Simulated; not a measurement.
# Predicting a coupling of 1 ML Ni on Cu(111), fcc site, 2 substrate layers from a short series in in-plane strain

One exchange coupling of 1 ML Ni on Cu(111), fcc site, 2 substrate layers was computed for several values of in-plane strain. Fit a simple law to all rows but one, and predict the row left out.

Calculated with an electronic-structure code; PBE; plane-wave spin-polarised DFT, collinear, PAW, exchange couplings from one run's states; PAW set soft_1.

In doubt: couplings from runs with rigid moments are approximate, which bears on exchange couplings and what follows from them.

## 1. The starting structure

The cell holds 3 atoms: 2 Cu and 1 Ni. Its edges and angles: a = 2.556 Å, b = 2.556 Å, c = 18.127 Å, α = 90.0°, β = 90.0°, γ = 120.0°. pseudomorphic film on a typed substrate lattice, hard-sphere layer spacings, unrelaxed, 14 A of vacuum. Vacuum lies along c.

## 2. The reference run

File input.yaml:

```yaml
crystal:
  lattice:
    - [2.556191, 0.0, 0.0]
    - [-1.278096, 2.213726, 0.0]
    - [0.0, 0.0, 18.127407]
  atoms:
    - { symbol: Cu, position: [0.0, 0.0, 0.386156] }
    - { symbol: Cu, position: [0.666667, 0.333333, 0.501292] }
    - { symbol: Ni, position: [0.333333, 0.666667, 0.613844], spin: 0.4 }
magnetization:
  spin_polarized: true
kpoints:
  mp_grid: { grid: [20, 20, 1] }
  band_path:
    path:
      - [0.0, 0.0, 0.0]
      - [0.5000000046, -1.365e-07, 0.0]
      - [0.3333333364, 0.3333331937, 0.0]
      - [0.0, 0.0, 0.0]
    npoints: 11
hamiltonian:
  xc: pbe
  pseudopotentials: { kind: paw, paw: { folder: soft_1 } }
scf:
  occupations: { method: fermi_dirac, width: 0.05 }
  lower_state_search: "off"
output:
  write_bands: true
  eigenstates:
    nscf_kmesh: { grid: [30, 30, 1] }
    top_band: c56
    exchange_couplings: { magnetic: [{ species: Ni }] }
checkpoint:
  read: ground.run
```

Launch:

```console
$ dft run input.yaml --threads 4 --pin off --max-ram 8192MiB --backend cpu --events-out ev --progress --plain --runs-dir out
```

Numbers of over 12 decimals in the logs are rounded to 6 here.

The log of the run:

```text
[...]
k-point 0 ↑: bands = [... 24 lower, 0.7358, 0.9461, 0.9461, 1.3402, 2.0029, 2.0029, 2.7038, 6.7952, ... 2 higher]
  k-point 1 ↑: bands = [... 24 lower, 0.7411, 0.9033, 0.9635, 1.4503, 1.8969, 1.9984, 2.9545, 6.8659, ... 2 higher]
  k-point 2 ↑: bands = [... 24 lower, 0.7546, 0.8726, 1.0220, 1.4507, 1.9766, 1.9855, 3.4754, 7.0777, ... 2 higher]
  k-point 43 ↓: bands = [... 24 lower, 1.4748, 1.5798, 2.2401, 5.9898, 6.2977, 7.4120, 7.8201, 8.7243, ... 2 higher]
[key lines of the parts left out:]
SCF converged after 3 iterations
Magnetization: 0.4116 μB (28.2058 up, 27.7942 down)
Free energy (F): -19088.908969 eV
Fermi energy:    2.393457 eV
```

It took 3 min on 4 threads of Arm Neoverse V2, shared host; peak memory 2.5 GiB; 12 min of CPU time.

No rotation is typed; constrained moments failed or did not fit here, and the run fell back to rigid ones.

The state is ferromagnetic, the couplings are taken by the formula for rigid moments, and E = −Σ J_ij e_i·e_j over ordered pairs of unit vectors. The series follows the Ni–Ni pairs at 2.56 Å that are the strongest in this run. The other runs scale the plane of the sheet and the atoms with it by 1 + ε, without relaxing, and converge the same order anew.

## 3. The series

| strain ε (%) | J (meV) | mean-field temperature (K) | largest moment (μB) | cheapest rotation on the mesh | gap |
| --- | --- | --- | --- | --- | --- |
| -4 | 0.8397 | 48.9 | 0.26 | not negative | none |
| -2 | ? | ? | ? | ? | ? |
| -1 | 1.916 | 109 | 0.42 | negative | none |
| 0 | 2.148 | 122 | 0.45 | negative | none |
| +1 | 2.389 | 136 | 0.48 | negative | none |
| +2 | 2.632 | 151 | 0.51 | negative | none |
| +4 | 2.997 | 177 | 0.56 | not negative | none |

The cheapest rotation is the lowest energy of a small turn of the moments; a negative one marks a state that is not the lowest by its couplings. Wanted: J at strain ε = -2 %.

## 4. The fit

J is a net of several terms, and no law is assured; as a first guess try a power of the distance, |J| ∝ d^(−n), a straight line of ln|J| against ln(1 + ε): ln|J| = a + b ln(1 + ε), with n = −b.

| x = ln(1 + ε) | y = ln\|J\| | x − x̄ | y − ȳ | fit |
| --- | --- | --- | --- | --- |
| -0.04082 | -0.1747 | -0.0438 | -0.871 | 0.006343 |
| -0.01005 | 0.6502 | -0.0131 | -0.0458 | 0.4905 |
| 0 | 0.7645 | -0.00302 | 0.0685 | 0.6486 |
| 0.009950 | 0.8709 | 0.00693 | 0.175 | 0.8051 |
| 0.01980 | 0.9677 | 0.0168 | 0.272 | 0.9601 |
| 0.03922 | 1.098 | 0.0362 | 0.402 | 1.266 |

With x̄ = 0.003017 and ȳ = 0.6960, least squares gives b = Σ(x − x̄)(y − ȳ)/Σ(x − x̄)² = 15.73 and a = ȳ − b x̄ = 0.6486. At x = -0.02020 the line gives y = 0.3307, so J = 1.39 meV.

## 5. Outcome

```json
{"J predicted by the fit": "1.39 meV", "J of the withheld run": "1.67 meV", "mean-field temperature of the withheld run": "96.5 K", "largest moment of the withheld run": "0.387 μB", "its cheapest rotation and gap": "not negative, none"}
```

**Reading.** The fit predicts 1.39 meV, and the withheld run gave 1.67 meV: a miss of 17 %. The line holds the rows used within 20 % of J, so the simple law is only rough over this range. No exponent is read from so poor a fit. In 7 of the 7 runs the program gave no Tyablikov temperature (low dimensional and state not lowest). Where the cheapest rotation is negative the state is not the lowest by its own couplings, or nearly so, and the mean-field temperature can be that of another order; the fit is made on J alone.

Caveats: Computed site moments are counted inside spheres whose size follows the cell. Couplings at rigid moments can miss size and sign. Atoms were strained with the cell and not relaxed. Temperatures are mean-field values for classical spins, which lie above the model's own transition. Against total energies, removing the moments altogether costs 5.9 meV a magnetic atom in free energy at this smearing and 6.5 meV at zero width, no more than the order of the 16 meV that disordering costs in the model, so a model of fixed moments is doubtful. The program's own search for lower states was off in the run that this rests on.

[Logs and program files are shortened in this print: banners, set-up blocks, solver, clock and traceback lines can be left out without a mark of their own.]

[Logs are printed without paths, hosts, clocks, repeated set-up lines and the standing remarks that a program may print on its own settings, such as how far it seeks lower states.]

[Hosts, paths, dates, database ids (printed as entryN), source tags and the programs' standing remarks are cut or masked in the printed files.]

[Where a cell is said to come from a database of computed structures, the database is the Materials Project.]
